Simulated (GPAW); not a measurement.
# SnSe2 (P-3m1): the Se K absorption edge

What does one-electron theory with a core hole give for the Se K edge of SnSe2 (P-3m1)?

Program: GPAW 26.7.0. Level of theory: X-ray absorption from dipole matrix elements to empty bands, plane-wave PAW LDA. Results are calculated unless marked as measured.

## 1. Set-up

Symmetry: P-3m1, No. 164, trigonal system. The conventional cell has a = 3.811 Å, b = 3.811 Å, c = 6.136 Å, α = 90.00°, β = 90.00°, γ = 120.00°. Nearest to Sn lie 6 Se at 2.68 Å. Nearest to Se lie 3 Sn at 2.68 Å. Farther neighbours and most contacts between anions are not listed.

## 2. Ground state of the crystal

The ground state comes first: it tells whether the system has a gap, which decides how the excited electron is treated.

File scf.py:

```python
import numpy as np
from ase import Atoms
from ase.parallel import parprint, paropen
from gpaw import GPAW, PW, FermiDirac, Mixer, MixerDif, setup_paths
from gpaw.test import gen
setup_paths.insert(0, '.')
gen('Se', name='nch1s', xcname='LDA', corehole=(1, 0, 0), write_xml=True)
from gpaw.mpi import world
world.barrier()

atoms = Atoms('SnSe2',
    cell=[[3.811, 0, 0],
     [-1.9055, 3.30042281, 0],
     [0, 0, 6.136]],
    scaled_positions=[[0, 0, 0],
     [0.66666667, 0.33333333, 0.751],
     [0.33333333, 0.66666667, 0.249]],
    pbc=True)
atoms.calc = calc = GPAW(legacy_gpaw=True, mode=PW(430, force_complex_dtype=True), xc='LDA', setups={1: 'nch1s'},
    kpts={'size': (8, 8, 4), 'gamma': True}, occupations=FermiDirac(0.05),
    charge=0, mixer=Mixer(0.1, 5, 50), maxiter=150,
    convergence={'density': 0.0001, 'eigenstates': 1e-6}, txt='scf.txt')
energy = atoms.get_potential_energy() + calc.get_reference_energy()
ef = calc.get_fermi_level()
out = dict(energy=energy, fermi=ef, forces=atoms.get_forces().tolist())
parprint(f'all-electron energy {energy:.4f} eV, Fermi level {ef:.4f} eV')
ev = np.array([[calc.get_eigenvalues(k, s) for k in range(len(calc.get_ibz_k_points()))] for s in range(calc.get_number_of_spins())])
out['homo'], out['lumo'], out['counts'] = ev[ev < ef].max(), ev[ev > ef].min(), sorted(set((ev < ef).sum((0, 2)).tolist()))
out['filled'] = (ev[:, 0] < ef).sum(1).tolist()
import json
with paropen('out.json', 'w') as f:
    json.dump(out, f)
```

Launch:

```
$ OMP_NUM_THREADS=1 mpirun -n 4 gpaw python scf.py
```

Numbers of over 12 decimals in the logs are rounded to 6 here.

The program printed:

```text
Input parameters:
  convergence: {density: 0.0001,
                eigenstates: 1e-06}
  kpts: {gamma: True,
         size: (8, 8, 4)}
  maxiter: 150
  mixer: {backend: pulay,
          beta: 0.1,
          method: separate,
          nmaxold: 5,
          weight: 50}
  mode: {ecut: 430.0,
         force_complex_dtype: True,
         name: pw}
  occupations: {fixmagmom: False,
                name: fermi-dirac,
                width: 0.05}
  setups: {1: nch1s}

Initialize ...

[... PAW data sets ...]

Reference energy: -299899.934086  # eV

Spin-paired calculation

[... convergence settings ...]
Symmetries present (total): 2
  [... symmetry matrices ...]

256 k-points: 8 x 8 x 4 Monkhorst-Pack grid + [1/16,1/16,1/8]
78 k-points in the irreducible part of the Brillouin zone
       k-points in crystal coordinates                weights
   0:     0.00000000    0.00000000    0.00000000          1/256
   1:     0.00000000    0.00000000    0.25000000          2/256
   2:     0.00000000    0.00000000    0.50000000          1/256
   3:     0.00000000    0.12500000   -0.25000000          2/256
   4:     0.00000000    0.12500000    0.00000000          2/256
   5:     0.00000000    0.12500000    0.25000000          2/256
   6:     0.00000000    0.12500000    0.50000000          2/256
   7:     0.00000000    0.25000000   -0.25000000          2/256
   8:     0.00000000    0.25000000    0.00000000          2/256
   9:     0.00000000    0.25000000    0.25000000          2/256
          ...
  77:     0.50000000    0.50000000    0.50000000          2/256

Wave functions: Plane wave expansion
  Cutoff energy: 430.000 eV
  Number of coefficients (min, max): 1548, 1579
  Pulay-stress correction: 0.000000 eV/Ang^3 (de/decut=0.000000)
  Using FFTW library
  Wavefunction extrapolation:
    Improved wavefunction reuse through dual PAW basis

Occupation numbers: Fermi-Dirac:
  width: 0.0500  # eV

Eigensolver
   Davidson(niter=2)

Densities:
  Coarse grid: 20*20*30 grid
  Fine grid: 40*40*60 grid
  Total Charge: 0.000000

Density mixing:
  Method: separate
  Backend: pulay
  Linear mixing parameter: 0.1
  old densities: 5
  Width of damping distribution: 1.1
  Damping of long wavelength oscillations: 50

[... Hamiltonian set-up ...]
Number of atoms: 3
Number of atomic orbitals: 17
Number of bands in calculation: 17
Number of valence electrons: 26
Bands to converge: occupied

... initialized

Initializing position-dependent things.

Density initialized from atomic densities
Creating initial wave functions:
  17 bands from LCAO basis set

             Se

         Se

       Sn

Atomic positions and initial magnetic moments

Positions:
   0 Sn     0.000000    0.000000    0.000000    ( 0.0000,  0.0000,  0.0000)
   1 Se     1.905500    1.100141    4.608136    ( 0.0000,  0.0000,  0.0000)
   2 Se    -0.000000    2.200282    1.527864    ( 0.0000,  0.0000,  0.0000)

Unit cell:
           periodic     x           y           z      points  spacing
  1. axis:    yes    3.811000    0.000000    0.000000    20     0.1650
  2. axis:    yes   -1.905500    3.300423    0.000000    20     0.1650
  3. axis:    yes    0.000000    0.000000    6.136000    30     0.2045

  Lengths:   3.811000   3.811000   6.136000
  Angles:   90.000000  90.000000 120.000000

Effective grid spacing dv^(1/3) = 0.1860

iter:   1   -14.161862
iter:   2   -14.075306   -1.27  -1.22
iter:   3   -13.942923   -1.86  -1.30
iter:   4   -13.937927   -2.38  -1.56
iter:   5   -13.934633c  -2.78  -1.86
iter:   6   -13.921074   -2.94  -2.09
iter:   7   -13.921005   -4.38  -2.78
iter:   8   -13.921080c  -5.07  -3.18
iter:   9   -13.920993c  -5.11  -2.99
iter:  10   -13.920994c  -5.87  -3.77
iter:  11   -13.920995c  -6.25c -3.85
iter:  12   -13.920995c  -6.82c -3.91
iter:  13   -13.920992c  -6.49c -3.92
iter:  14   -13.920991c  -7.54c -4.45c

Converged after 14 iterations.

Dipole moment: (0.000000, -0.000000, -0.000000) |e|*Ang

Energy contributions relative to reference atoms: (reference = -299899.934086)

Kinetic:        +26.141476
Potential:      -23.653359
External:        +0.000000
XC:             -16.288863
Entropy (-ST):   -0.000074
Local:           -0.120208
SIC:             +0.000000
--------------------------
Free energy:    -13.921028
Extrapolated:   -13.920991

Showing only first 2 kpts
 Kpt  Band  Eigenvalues  Occupancy
  0    11      4.46646    2.00000
  0    12      4.84451    1.99868
  0    13      5.72469    0.00007
  0    14      7.64079    0.00000

  1    11      4.55081    2.00000
  1    12      4.55081    2.00000
  1    13      6.64192    0.00000
  1    14      7.64453    0.00000

Fermi level: 5.21056

Gap: 0.681 eV
Transition (v -> c):
  (s=0, k=4, n=12, [0.00, 0.12, 0.00]) -> (s=0, k=16, n=13, [0.00, 0.50, 0.25])
Direct/indirect transitions are different
Direct gap: 0.880 eV
Transition at: (s=0, k=0, n=12, [0.00, 0.00, 0.00])

Forces in eV/Ang:
  0 Sn    0.00000   -0.00000   -0.00000
  1 Se    0.00000    0.00000   -0.45657
  2 Se    0.00000   -0.00000    0.45657
Scalar-relativistic atomic LDA calculation for Se (Selenium, Z=34)
Core hole in 1s state (1s occupation: 2.0)
600 radial gridpoints.
|------------------------------------------------|
|------------------------------------------------|
[... the atom generator's iteration count ...]

Energy contributions:
-------------------------
Kinetic:    +2473.673807
XC:           -84.568572
Potential:  -4815.191637
-------------------------
Total:      -2426.086403

state      eigenvalue         ekin         rmax
-----------------------------------------------
1s^2.0 :  -458.454063   585.610500        0.029
2s^2.0 :   -58.944272   113.958427        0.165
2p^6.0 :   -51.926385   111.024402        0.132
3s^2.0 :    -7.811225    26.858720        0.503
3p^6.0 :    -5.612216    24.321149        0.500
3d^10.0:    -1.962010    19.216000        0.451
4s^2.0 :    -0.642093     3.714776        1.502
4p^4.0 :    -0.244602     2.288913        1.798
-----------------------------------------------
(units: Bohr and Hartree)

Generating PAW setup
Kinetic energy of the core from tauc = 2487.595922257786
Cutoffs:
rc(s)=1.600
rc(p)=1.900
rc(d)=1.600
rc(vbar)=1.440
rc(comp)=1.600
rc(nct)=1.900

Kinetic energy of the core states: 2457.088603
Charge: 0.0
Core electrons: 28.0
Valence electrons: 6.0
Pseudo-core charge: 1.089569
Shape function alpha=3.906
Pseudo-electron charge 7.390631
state    eigenvalue         norm
--------------------------------
4s(2) :    -0.642093     1.095786
*s    :     0.357907
4p(4) :    -0.244602     1.027373
*p    :     0.755398
*d    :     0.000000
--------------------------------

Diagonalizing with gridspacing h=0.050

state   all-electron     PAW
-------------------------------
4s:      -0.642093    -0.642657
4p:      -0.244602    -0.244988
*d:                    0.040490
*f:                    0.073581
-------------------------------
all-electron energy -299913.8551 eV, Fermi level 5.2106 eV
```

The job ended after 9.2 s (4 MPI ranks of Intel Xeon Platinum 8559C (Emerald Rapids), shared host; peak memory 0.19 GiB; 36 s of CPU time).

The mesh shows a gap of 0.68 eV, so the hole is first treated in a charged cell, without the excited electron.

## 3. Spectrum without a core hole, Se atom 2

Without a hole the spectrum is the empty density of states of the right symmetry on the absorber, weighted by matrix elements. It needs only the small cell and serves as the baseline. The data set with a hole of occupation 0 only carries the core orbital.

The absorber has 3 Sn at 2.68 Å (pyramidal, site symmetry 3m).

File xas.py:

```python
import numpy as np
from ase import Atoms
from ase.parallel import parprint, paropen
from gpaw import GPAW, PW, FermiDirac, Mixer, MixerDif, setup_paths
from gpaw.test import gen
setup_paths.insert(0, '.')
gen('Se', name='nch1s', xcname='LDA', corehole=(1, 0, 0), write_xml=True)
from gpaw.mpi import world
world.barrier()

atoms = Atoms('SnSe2',
    cell=[[3.811, 0, 0],
     [-1.9055, 3.30042281, 0],
     [0, 0, 6.136]],
    scaled_positions=[[0, 0, 0],
     [0.66666667, 0.33333333, 0.751],
     [0.33333333, 0.66666667, 0.249]],
    pbc=True)
atoms.calc = calc = GPAW(legacy_gpaw=True, mode=PW(430, force_complex_dtype=True), xc='LDA', setups={1: 'nch1s'},
    kpts={'size': (8, 8, 4), 'gamma': True}, occupations=FermiDirac(0.02),
    charge=0, mixer=Mixer(0.1, 5, 50), maxiter=150,
    convergence={'density': 0.0001, 'eigenstates': 1e-6}, txt='scf.txt')
energy = atoms.get_potential_energy() + calc.get_reference_energy()
ef = calc.get_fermi_level()
out = dict(energy=energy, fermi=ef, forces=atoms.get_forces().tolist())
parprint(f'all-electron energy {energy:.4f} eV, Fermi level {ef:.4f} eV')
ev = np.array([[calc.get_eigenvalues(k, s) for k in range(len(calc.get_ibz_k_points()))] for s in range(calc.get_number_of_spins())])
out['homo'], out['lumo'], out['counts'] = ev[ev < ef].max(), ev[ev > ef].min(), sorted(set((ev < ef).sum((0, 2)).tolist()))
out['filled'] = (ev[:, 0] < ef).sum(1).tolist()

from ase.units import Ha
from gpaw.xas import dipole_matrix_elements
nb = int(calc.get_number_of_electrons() / 2) + 49
top, nb = nb, nb + 8 + nb // 12
nscf = calc.fixed_density(kpts={'size': (6, 6, 3), 'gamma': True}, nbands=nb,
    convergence={'bands': top, 'eigenstates': 5e-3}, maxiter=60, txt='nscf.txt')
cell = atoms.cell.array
ops = [cell.T @ U.T @ np.linalg.inv(cell.T) for U in nscf.wfs.kd.symmetry.op_scc]
filled = [13]  # bands filled in the ground state, by spin
E = np.arange(-25, 34, 0.1)
fwhm = np.interp(E, [4, 25], [2.33, 3.5])
Y, X, zero, highest = 0, 0, 1e9, 1e9
for spin in range(nscf.get_number_of_spins()):
    wfs = nscf.wfs
    mine = wfs.bd.get_slice()  # this rank's bands
    A = dipole_matrix_elements(wfs.setups[1])
    eps = np.zeros((wfs.kd.nibzkpts, nb))
    d = np.zeros((3, A.shape[1], wfs.kd.nibzkpts, nb), complex)
    for kpt in wfs.kpt_u:
        if kpt.s == spin and 1 in kpt.P_ani:
            eps[kpt.k, mine] = kpt.eps_n * Ha
            d[:, :, kpt.k, mine] = (kpt.weight * wfs.nspins / 2) ** 0.5 * np.inner(A, kpt.P_ani[1])
    world.sum(eps)
    world.sum(d)
    T = np.einsum('amkn,bmkn->abkn', d, d.conj()).real
    T = sum(np.einsum('ai,ijkn,bj->abkn', R, T, R) for R in ops) / len(ops)
    empty = np.ones_like(eps, bool) & (np.arange(nb) >= filled[spin])
    zero, highest = min(zero, eps[empty].min()), min(highest, eps[:, top - 1].min())
    lines = [(eps, T, empty)] if spin == 0 else lines + [(eps, T, empty)]
for eps, T, empty in lines:
    f = np.einsum('aakn->akn', T).reshape(3, -1)
    x = eps.ravel() - zero
    w = np.interp(x, E, fwhm) / 2.35482
    g = np.exp(-0.5 * ((E[:, None] - x) / w) ** 2) / (w * (2 * np.pi) ** 0.5)
    Y = Y + (f * empty.ravel()) @ g.T
    X = X + (f * ~empty.ravel()) @ g.T
out.update(E=E.round(2).tolist(), xas=Y.tolist(), xes=X.tolist(), zero=zero, valid=highest - zero, nk=len(eps), nb=nb)
for i in range(0, len(E), 10):
    parprint(f'{E[i]:7.2f}', *(f'{v:10.3e}' for v in Y[:, i]))
import json
with paropen('out.json', 'w') as f:
    json.dump(out, f)
```

Launch:

```
$ OMP_NUM_THREADS=1 mpirun -n 4 gpaw python xas.py
```

The program printed:

```text
Input parameters:
  convergence: {density: 0.0001,
                eigenstates: 1e-06}
  kpts: {gamma: True,
         size: (8, 8, 4)}
  maxiter: 150
  mixer: {backend: pulay,
          beta: 0.1,
          method: separate,
          nmaxold: 5,
          weight: 50}
  mode: {ecut: 430.0,
         force_complex_dtype: True,
         name: pw}
  occupations: {fixmagmom: False,
                name: fermi-dirac,
[...]
*p    :     0.755398
*d    :     0.000000
--------------------------------

Diagonalizing with gridspacing h=0.050

state   all-electron     PAW
-------------------------------
4s:      -0.642093    -0.642657
4p:      -0.244602    -0.244988
*d:                    0.040490
*f:                    0.073581
-------------------------------
all-electron energy -299913.8551 eV, Fermi level 5.2008 eV
[...]
32.00  1.038e-07  1.038e-07  9.530e-08
  33.00  1.039e-07  1.039e-07  9.148e-08
[key lines of the parts left out:]
Converged after 14 iterations.
Dipole moment: (0.000000, -0.000000, -0.000000) |e|*Ang
Free energy:    -13.921019
Fermi level: 5.20084
```

Run time: 13 s. Hardware: 4 MPI ranks; peak memory 0.24 GiB; 53 s of CPU time.

The Se K spectrum, Se atom 2, no core hole (energy from the lowest empty level; intensity scaled to a mean of 1 over the first 20 eV; polarised curves are means over the symmetry-equivalent atoms):

```csv
E (eV),isotropic,ε ⊥ c,ε ∥ c
-2.00,0.02,0.02,0.01
-1.25,0.11,0.13,0.06
-0.50,0.36,0.44,0.22
0.25,0.80,0.95,0.50
1.00,1.13,1.33,0.74
1.75,1.05,1.19,0.77
2.50,0.81,0.84,0.75
3.25,0.90,0.89,0.93
4.00,1.33,1.37,1.27
4.75,1.68,1.75,1.54
5.50,1.65,1.69,1.57
6.25,1.32,1.32,1.34
7.00,1.02,1.01,1.04
7.75,0.98,0.98,0.98
8.50,1.11,1.11,1.12
9.25,1.20,1.19,1.23
10.00,1.16,1.14,1.18
10.75,1.03,1.01,1.06
11.50,0.90,0.87,0.95
12.25,0.81,0.78,0.88
13.00,0.78,0.75,0.84
13.75,0.77,0.76,0.80
14.50,0.77,0.78,0.76
15.25,0.77,0.78,0.74
16.00,0.76,0.76,0.75
16.75,0.77,0.76,0.79
17.50,0.80,0.79,0.81
18.25,0.83,0.84,0.81
19.00,0.86,0.89,0.81
19.75,0.89,0.90,0.85
20.50,0.90,0.89,0.91
21.25,0.90,0.88,0.94
22.00,0.90,0.89,0.94
22.75,0.93,0.94,0.92
23.50,0.98,1.01,0.92
24.25,1.04,1.07,0.96
25.00,1.08,1.12,1.01
25.75,1.10,1.13,1.05
26.50,1.09,1.10,1.08
27.25,1.05,1.04,1.08
28.00,1.01,0.98,1.08
28.75,0.98,0.92,1.08
29.50,0.96,0.91,1.08
30.25,0.97,0.93,1.06
31.00,1.00,0.99,1.03
31.75,1.02,1.04,0.98
```

Main maxima below 30 eV (height): 1.2 eV (1.15), 5.0 eV (1.72), 9.4 eV (1.20) and 25.8 eV (1.10). A K edge sees empty p states on the absorber.

The same matrix elements for filled bands give the Se K emission of Se atom 2 (ground-state approximation; energy from the lowest empty level, largest value 1):

```csv
E (eV),emission
-24.00,0.00
-23.25,0.00
-22.50,0.00
-21.75,0.00
-21.00,0.00
-20.25,0.00
-19.50,0.00
-18.75,0.00
-18.00,0.00
-17.25,0.00
-16.50,0.00
-15.75,0.00
-15.00,0.00
-14.25,0.01
-13.50,0.01
-12.75,0.01
-12.00,0.00
-11.25,0.00
-10.50,0.00
-9.75,0.01
-9.00,0.03
-8.25,0.06
-7.50,0.08
-6.75,0.10
-6.00,0.16
-5.25,0.28
-4.50,0.44
-3.75,0.60
-3.00,0.77
-2.25,0.94
-1.50,0.99
-0.75,0.78
0.00,0.41
0.75,0.13
1.50,0.03
2.25,0.00
3.00,0.00
```

Emission maxima: -1.6 eV (1.00).

## 4. Supercell without a hole, the energy reference

The photon energy needs a difference of total energies, so the cell and mesh of the coming hole run are first run without a hole.

scf.py, as its differences from that of step 2:

```diff
@@ -10,12 +10,18 @@
 
-atoms = Atoms('SnSe2',
-    cell=[[3.811, 0, 0],
-     [-1.9055, 3.30042281, 0],
-     [0, 0, 6.136]],
+atoms = Atoms('Sn3Se6',
+    cell=[[0, -6.60084563, 0],
+     [5.7165, -3.30042281, 0],
+     [-1.9055, 3.30042281, 6.136]],
     scaled_positions=[[0, 0, 0],
-     [0.66666667, 0.33333333, 0.751],
-     [0.33333333, 0.66666667, 0.249]],
+     [0.33333333, 0.33333333, 0],
+     [0.66666667, 0.66666667, 0],
+     [0.917, 0.58366667, 0.751],
+     [0.25033333, 0.917, 0.751],
+     [0.58366667, 0.25033333, 0.751],
+     [0.74966667, 0.083, 0.249],
+     [0.083, 0.41633333, 0.249],
+     [0.41633333, 0.74966667, 0.249]],
     pbc=True)
-atoms.calc = calc = GPAW(legacy_gpaw=True, mode=PW(430, force_complex_dtype=True), xc='LDA', setups={1: 'nch1s'},
-    kpts={'size': (8, 8, 4), 'gamma': True}, occupations=FermiDirac(0.05),
+atoms.calc = calc = GPAW(legacy_gpaw=True, mode=PW(430, force_complex_dtype=True), xc='LDA', setups={3: 'nch1s'},
+    kpts={'size': (4, 4, 4), 'gamma': True}, occupations=FermiDirac(0.02),
     charge=0, mixer=Mixer(0.1, 5, 50), maxiter=150,
```

Launch:

```
$ OMP_NUM_THREADS=1 mpirun -n 4 gpaw python scf.py
```

The program printed:

```text
Input parameters:
  convergence: {density: 0.0001,
                eigenstates: 1e-06}
  kpts: {gamma: True,
         size: (4, 4, 4)}
  maxiter: 150
  mixer: {backend: pulay,
          beta: 0.1,
          method: separate,
          nmaxold: 5,
          weight: 50}
  mode: {ecut: 430.0,
         force_complex_dtype: True,
         name: pw}
  occupations: {fixmagmom: False,
                name: fermi-dirac,
[...]
4s(2) :    -0.642093     1.095786
*s    :     0.357907
4p(4) :    -0.244602     1.027373
*p    :     0.755398
*d    :     0.000000
--------------------------------

Diagonalizing with gridspacing h=0.050

state   all-electron     PAW
-------------------------------
4s:      -0.642093    -0.642657
4p:      -0.244602    -0.244988
*d:                    0.040490
*f:                    0.073581
-------------------------------
all-electron energy -899741.5672 eV, Fermi level 5.1837 eV
[key lines of the parts left out:]
Converged after 14 iterations.
Dipole moment: (0.000000, -0.000000, -0.000000) |e|*Ang
Free energy:    -41.764980
Fermi level: 5.18366
```

Wall time 29 s (4 MPI ranks); peak memory 0.28 GiB; 1.9 min of CPU time.

Reference energy: -899741.567 eV with the cores included.

(Continued in part 2 of 2.)

[Banner, clock and machine lines of the logs are left out without a mark of their own.]

[Logs are printed without paths, hosts, clocks, repeated set-up lines and the standing remarks that a program may print on its own settings, such as how far it seeks lower states.]

[Hosts, paths, dates, database ids (printed as entryN), source tags and the programs' standing remarks are cut or masked in the printed files.]

[Lists of maxima count a maximum above −3 eV only where it reaches 4 % of the highest in the window and stands out from its surroundings by 2 % of it (1.5 % where it reaches 55 %); shoulders and weaker maxima are passed over, and of the rest the first, up to two pre-edge ones and the few strongest are named.]
